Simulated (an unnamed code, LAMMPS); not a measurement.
# Liquid aqueous KCl at 333 K (171 atoms) in motion, part 3 of 3

Wanted: a short trajectory of liquid aqueous KCl at 333 K (171 atoms) with its pair distributions.

unnamed code; Kohn-Sham DFT, PBE, PAW (set soft_2), plane waves.

The cell: 53 O, 106 H, 6 K and 6 Cl. The network of contacts between molecules at the start is that of the classical potential that made the cell. The functional has no dispersion term. The density was typed from a rule of thumb and may lie off the real one at this temperature. The Brillouin zone is sampled at Γ only, in a cell whose shortest periodic width is 12 Å.

So far, density (g/cm³): step 5 (distances and neighbours late in the run) 1.20.

## Step 6: Single point at the last frame

The last frame is solved again with fuller output, to read the electronic structure of a thermally displaced geometry.

input.yaml

```yaml
crystal:
  lattice:
    - [12.48006, 0.0, 0.0]
    - [0.0, 12.48006, 0.0]
    - [0.0, 0.0, 12.48006]
  atoms:
    - { symbol: O, position: [0.20304, 0.28228, 0.71579] }
    - { symbol: H, position: [0.18202, 0.23594, 0.77852] }
    - { symbol: H, position: [0.13639, 0.29452, 0.67253] }
    - { symbol: O, position: [0.69117, 0.17106, 0.94391] }
    - { symbol: H, position: [0.69357, 0.17681, 0.86547] }
    - { symbol: H, position: [0.7592, 0.15058, 0.97593] }
    - { symbol: O, position: [0.64891, 0.37393, 0.96329] }
    - { symbol: H, position: [0.65741, 0.28995, 0.96187] }
    - { symbol: H, position: [0.57981, 0.40846, 0.94147] }
    - { symbol: O, position: [0.68022, 0.62658, 0.65815] }
    - { symbol: H, position: [0.72467, 0.67537, 0.61867] }
    - { symbol: H, position: [0.61357, 0.65765, 0.69054] }
    - { symbol: O, position: [0.90247, 0.19546, 0.74752] }
    - { symbol: H, position: [0.88514, 0.12246, 0.7737] }
    - { symbol: H, position: [0.94354, 0.23041, 0.80007] }
    - { symbol: O, position: [0.01865, 0.8771, 0.64347] }
    - { symbol: H, position: [0.01554, 0.95799, 0.63001] }
    - { symbol: H, position: [0.95459, 0.8523, 0.60963] }
    - { symbol: O, position: [0.35453, 0.70548, 0.08689] }
    - { symbol: H, position: [0.33885, 0.7793, 0.09379] }
    - { symbol: H, position: [0.31454, 0.677, 0.02509] }
    - { symbol: O, position: [0.1046, 0.9626, 0.40652] }
    - { symbol: H, position: [0.03588, 0.93939, 0.4347] }
    - { symbol: H, position: [0.08278, 0.02899, 0.35906] }
    - { symbol: O, position: [0.56266, 0.06526, 0.2318] }
    - { symbol: H, position: [0.61109, 0.99874, 0.23451] }
    - { symbol: H, position: [0.51148, 0.04284, 0.17445] }
    - { symbol: O, position: [0.77302, 0.49282, 0.81795] }
    - { symbol: H, position: [0.73173, 0.54149, 0.77063] }
    - { symbol: H, position: [0.72304, 0.43918, 0.85273] }
    - { symbol: O, position: [0.64773, 0.2213, 0.7487] }
    - { symbol: H, position: [0.64742, 0.14584, 0.72875] }
    [... 133 atom lines left out ...]
    - { symbol: Cl, position: [0.58459, 0.98456, 0.73177] }
    - { symbol: Cl, position: [0.04256, 0.7735, 0.1878] }
    - { symbol: Cl, position: [0.29059, 0.39627, 0.13516] }
    - { symbol: Cl, position: [0.02101, 0.3704, 0.53312] }
    - { symbol: Cl, position: [0.37464, 0.97692, 0.0878] }
    - { symbol: Cl, position: [0.80386, 0.79182, 0.43773] }
kpoints:
  mp_grid: { grid: [1, 1, 1] }
hamiltonian:
  xc: pbe
scf:
  occupations: { method: fixed }
output:
  forces: true
  stress: true
  populations: intrinsic
  dos:
    method: { smearing: { sigma: 0.08 } }
    de: 0.1
    projected: { site_lists: { Cl: [Cl], H: [H], K: [K], O: [O] } }
  eigenvalues: true
  write_density: true
  write_potential: true
  volumetric_format: npy
```

Launch:

```console
$ dft run input.yaml --threads 4 --pin off --max-ram 8192MiB --backend cpu --events-out ev --progress --plain --runs-dir out
```

Numbers of over 12 decimals in the logs are rounded to 6 here.

Output:

```text
[...]
Crystal: 171 atoms, lattice volume = 1943.793 Å³
Basis set: ecut = 420 eV, 37993 PW (Γ), exchange–correlation on 180×180×180 points (8 copies of the dense FFT grid, shifted against one another)
Bands: 431, of which v1, the nominal top of the filled ones, is band 260 counted from 1 (259 counted from 0)
Symmetry: 1 space group operations
[...]
k-points: 1
[...]
SCF iter   1: F=—  HF=-47503.020940 eV  |F-HF|=—  |Δ(HF+E_count)|=         —  Δρ=2.51e-3  dr2=1.67e-1  ethr=1.77e-3  ⟨swp⟩=5.0  Hψ=1540  notcnv=0  defer=167
[...]
SCF iter   9: F=-47502.898490 eV  HF=-47502.898490 eV  |F-HF|=1.92e-9  |Δ(HF+E_count)|=   1.50e-8  Δρ=1.16e-6  dr2=2.33e-8  ethr=1.92e-11  ⟨swp⟩=21.0  Hψ=4294  notcnv=0
SCF 1 converged in 9 iterations: F = -47502.898490 eV  dr2 = 2.33e-8
[...]
WARN: The input density's exchange-correlation potential varies sharply where the density is thin. Do not read a vacuum level from v_tot or v_xc, or from such a field of the output density. On a cell that repeats whose density bears no net charge and no dipole along the vacuum's axis use v_es (v_loc + v_h of the components); [...]
SCF converged after 9 iterations
Free energy (F): -47502.898490 eV
[...]
Internal energy: -47502.898490 eV  (E = F + TS)
E sigma→0 (E₀):  -47502.898490 eV
Fermi energy:    -1.441515 eV
[...]
--- Forces (eV/Å), atoms counted from 1 ---
  atom   1  O     -0.65161734    -0.24362201     0.05144552
  atom   2  H     -0.11702339     0.26852995    -1.08125003
  atom   3  H      0.79080292     0.00519888     0.76159150
  atom   4  O     -0.58752370     0.06280178     0.83232975
  atom   5  H      0.31329546     0.01457017    -0.06796667
  atom   6  H      0.24750210     0.16310738    -0.00469535
  atom   7  O      0.05244806     0.23973831     0.03099253
  atom   8  H     -0.42196789     0.92002737    -0.22890299
  atom   9  H      0.64653648    -0.95762632     0.48027876
  atom  10  O     -0.46217511    -0.94225355     0.53364944
  atom  11  H     -0.14836772     0.79656780    -0.15423747
  atom  12  H      0.91952246    -0.02322918    -0.32899404
  atom  13  O     -0.93784303    -0.48469324    -1.45143944
  atom  14  H     -0.14281218     0.17136734     0.15945545
[...]
atom 170  Cl    -0.01349236    -0.03664884     0.14128265
  atom 171  Cl    -0.18595141    -0.26485553     0.14184530
  max |Σ_I F_I| component: 5.07e-5 eV/Å
--- Stress (GPa, compression-positive) ---
        0.258567       0.219974      -0.127828
        0.219974      -0.218117      -0.023847
       -0.127828      -0.023847      -0.556843
  P = ⅓ Tr σ = -0.1721 GPa (-1.721 kbar)
--- Band table (eV) ---
[...]
--- intrinsic populations: 171 sites ---
  site symbol       q [e]
     0      O      6.7950
     1      H      0.6243
     2      H      0.6321
[...]
170     Cl      7.6787
  spilling = -0.000000 (of n_electrons = 520.000000)
```

Run time: 32 s. Hardware: 4 threads of Arm Neoverse V2, shared host; peak memory 2.6 GiB; 2 min of CPU time.

The program notes that the exchange-correlation potential is rough where the density is thin.

Numbers from this run:

```
free energy                                      : -47502.8985 eV
free energy per atom                             : -277.7947 eV/atom
SCF cycles                                       : 9
pressure                                         : -0.1721 GPa
r.m.s. force component                           : 0.6315 eV/Å
longest force                                    : 2.528 eV/Å
Fermi energy                                     : -1.442 eV
gap (highest filled to lowest empty level) : 4.066 eV
```

Length of the force by element:

```
element  coordination  atoms  mean length of the force (eV/Å)  spread   least   most
     Cl           all      6                            0.365   0.115   0.147  0.513
      H           all    106                            0.895   0.444  0.0816   2.17
      K           all      6                            0.316  0.0924   0.147  0.424
      O           all     53                             1.23   0.565   0.247   2.53
```

Intrinsic-atomic-orbital charges by element:

```
element  coordination  atoms  mean charge (e)  spread   least    most
     Cl           all      6           -0.628  0.0445  -0.695  -0.567
      H           all    106            0.379   0.014   0.343   0.415
      K           all      6            0.835  0.0068   0.826   0.846
      O           all     53           -0.780  0.0298  -0.852  -0.723
```

Density of states as counts of states in windows of 1 eV (from the Fermi level), total and the larger projections:

```
from (eV)  to (eV)  total   O p   H s  Cl p
      -10       -9    0.0   0.0   0.0   0.0
       -9       -8    2.0   1.4   0.6   0.0
       -8       -7   44.3  30.5  12.8   0.1
       -7       -6   55.1  38.0  15.8   0.3
       -6       -5    4.6   3.1   1.3   0.0
       -5       -4   18.2  14.1   1.8   0.1
       -4       -3   51.2  41.0   3.6   0.6
       -3       -2   35.9  30.3   1.6   0.6
       -2       -1   74.0  67.5   0.5   4.5
       -1        0   67.7  38.8   0.5  27.6
        0        1    0.9   0.8   0.0   0.1
        1        3    0.0   0.0   0.0   0.0
        3        4    0.3   0.0   0.1   0.0
        4        5    1.7   0.0   0.7   0.0
```

The curve was stored every 0.10 eV, coarse against its broadening of 0.08 eV, so these counts are rough.

With fixed occupations the program's Fermi level is the highest filled level; weight inside the gap is the broadening of levels at its edges.

Between -26 and -10 eV lie 154 more states.

The levels nearest the highest filled one (over half full), pooled over k-points and spins:

```
level less the highest filled one (eV)  occupation
                                -0.453           2
                                -0.396           2
                                -0.363           2
                                -0.344           2
                                -0.258           2
                                     0           2
                                  4.07           0
                                  5.29           0
                                  5.33           0
                                  5.37           0
                                  5.48           0
                                  5.52           0
```

Electrostatic potential energy in the bc plane at fractional x = 0.026, with atoms of O and H and Cl within 0.2 Å of it. With pseudopotentials it is smooth inside the atoms' cores, unlike the true potential.

Ten even steps from '0' (-39 eV) to '9' (6 eV), each cell a mean:
```
99999999999888999999999999986348999
99999999999997338999999999854458999
99999999999995006999999999834899999
99999999999998668999999999999999999
99999999999999999999999999999999999
99999999999999999999999999999999999
99999999999999999999999999999999999
99999999999999999888767999999722688
89744689999999999612001799999300113
88300389999755689865102899999744767
98522699998300069999888999999999999
99888999998300069999999999999999999
99999999999754689998766789999998768
99999999999999999986201478999998317
99999999899999999986100378999999888
99999986689999999988645789999999999
99999998899999999999888999999999999
99999999999999999999999999778999999
99999999999999999999999995102699999
99999999999999999999999983000599999
99999999998999999999999997324899999
99999999952379999999999999988999999
99999999962258999999999999987789999
99999999998317999999999999987689999
```
Columns run along b (12.5 Å; values clipped at the 3rd and 97th percentile), rows up along c (12.5 Å). Atoms in or near the plane, at fractional coordinates: O at (0.88, 0.64), H at (0.96, 0.63), H at (0.94, 0.43), O at (0.60, 0.62), H at (0.53, 0.63), H at (0.79, 0.90), H at (0.34, 0.02), O at (0.11, 0.59), Cl at (0.37, 0.53).

Valence density in the bc plane at fractional x = 0.026, with atoms of O and H and Cl within 0.2 Å of it. It is the smooth field of the valence electrons, not physical close to the nuclei.

Values in e/Å³, 13 rows by 16 columns, each cell a mean:
```
0.0 0.0 0.0 0.0 0.0 0.2 1.0 0.6 0.0 0.0 0.0 0.0 0.5 2.0 0.8 0.0
0.0 0.1 0.1 0.0 0.0 0.2 2.4 1.4 0.1 0.0 0.1 0.2 0.4 0.4 0.1 0.0
0.0 0.0 0.1 0.0 0.0 0.0 0.2 0.1 0.0 0.0 0.1 0.2 0.1 0.0 0.0 0.0
0.0 0.0 0.0 0.0 0.0 0.0 0.0 0.0 0.1 0.2 0.1 0.0 0.0 0.3 0.5 0.1
0.2 1.5 1.0 0.1 0.0 0.1 0.2 0.1 0.9 3.5 1.8 0.1 0.1 2.4 4.1 0.8
0.3 3.6 2.1 0.1 0.2 1.2 1.2 0.3 0.3 1.9 1.0 0.0 0.0 0.4 0.6 0.2
0.1 0.2 0.1 0.0 0.2 1.1 1.2 0.3 0.1 0.3 0.2 0.0 0.0 0.0 0.1 0.1
0.1 0.0 0.1 0.1 0.1 0.1 0.1 0.0 0.2 2.2 2.0 0.2 0.0 0.0 0.3 0.7
0.1 0.1 0.3 0.4 0.3 0.2 0.0 0.0 0.1 0.7 0.6 0.1 0.0 0.0 0.0 0.1
0.0 0.0 0.1 0.1 0.1 0.1 0.0 0.0 0.0 0.0 0.0 0.3 0.8 0.3 0.0 0.0
0.0 0.0 0.0 0.0 0.1 0.1 0.0 0.0 0.0 0.0 0.1 0.9 1.4 1.0 0.1 0.0
0.0 0.0 0.0 0.1 1.7 1.3 0.1 0.0 0.0 0.0 0.0 0.3 0.7 0.3 0.0 0.0
0.0 0.0 0.0 0.1 1.0 1.3 0.2 0.0 0.0 0.0 0.0 0.0 0.2 0.6 0.2 0.0
```
Columns run along b (12.5 Å), rows up along c (12.5 Å). Atoms in or near the plane, at fractional coordinates: O at (0.88, 0.64), H at (0.96, 0.63), H at (0.94, 0.43), O at (0.60, 0.62), H at (0.53, 0.63), H at (0.79, 0.90), H at (0.34, 0.02), O at (0.11, 0.59), Cl at (0.37, 0.53).

Mean intrinsic-atomic-orbital charges: Cl -0.63, H +0.38, K +0.84, O -0.78 e. The largest share in the top eV of filled states is O p (58 % of the projected weight), and in the lowest eV of empty states H s (43 % of the projected weight).

A closer look about O70, which bears the longest force: 14 atoms, nearest first, numbered in the order of the input, with positions taken from that point.

```
atom      x      y      z  distance (Å)  bonds  intrinsic-atomic-orbital charge (e)     Fx     Fy  Fz (eV/Å)
 O70   0.00   0.00   0.00          0.00      3                                -0.78   1.86   0.10      -1.71
 H71  -0.55   0.84  -0.01          1.00      1                                 0.37  -0.40  -0.46      -0.50
 H72   0.67   0.08  -0.78          1.03      1                                 0.37  -1.13   0.15       1.75
 H24  -0.21  -1.62   0.24          1.65      1                                 0.36   0.42  -1.15       1.52
 O88  -1.90   1.71  -0.31          2.57      2                                -0.73  -0.09   1.10       0.07
 O22   0.07  -2.45   0.83          2.58      4                                -0.84  -0.36   1.24      -1.01
K164   1.50  -0.30   2.34          2.79      8                                 0.84   0.42  -0.03      -0.06
O109   2.69   0.38  -0.87          2.86      3                                -0.79   0.06  -1.79       0.81
H156  -1.49  -0.96   2.38          2.96      1                                 0.38  -0.15   0.46       0.02
 H90  -1.86   2.37   0.46          3.05      1                                 0.35  -0.05  -0.63      -1.14
 H23  -0.79  -2.74   1.18          3.08      1                                 0.38   0.08  -0.04      -0.12
O133  -2.54  -1.66   0.57          3.09      3                                -0.79  -0.24   0.41      -0.01
 H89  -1.87   2.17  -1.19          3.10      1                                 0.39  -0.03  -0.14       1.00
H134  -2.97  -0.76   0.67          3.14      1                                 0.39  -0.25  -1.07       0.09
```

The column of bonds counts only the pairs H-O within 1.21 Å, O-K within 3.58 Å, Cl-K within 3.68 Å; other neighbours, such as metal atoms beside each other in a compound, aren't counted, and periodic images can show an atom twice.

## Step 7: Results

```
mean temperature, second half                                : 375.1 K
temperature swing, second half                               : 9.581 K
slope of the conserved energy against time, by least squares : 0.0268 meV/atom/ps
free energy per atom                                         : -277.7947 eV/atom
pressure                                                     : -0.1721 GPa
r.m.s. force component                                       : 0.6315 eV/Å
gap (highest filled to lowest empty level)             : 4.066 eV
wall time of the 3 DFT runs                                  : 35 min
```

Over the second half of 104 fs the temperature averages 375 K with swings of 10 K r.m.s. The conserved energy stays within 0.21 meV/atom, peak to peak. The run spans 0.10 ps, too short for its means to be equilibrium values. The 53 water molecules hold 2.6 hydrogen bonds each to other water on average, with a mean O–O distance of 2.89 Å. The highest filled and lowest empty levels differ by 4.07 eV (at Γ alone); a semilocal functional tends to put such gaps too low. In a disordered cell it changes from sample to sample and from frame to frame.

**Limits.** The pressure of a single frame lacks the kinetic term, about 0.46 GPa here.

[Logs are printed without paths, hosts, clocks, repeated set-up lines and the standing remarks that a program may print on its own settings, such as how far it seeks lower states.]

[Hosts, paths, dates, database ids (printed as entryN), source tags and the programs' standing remarks are cut or masked in the printed files.]
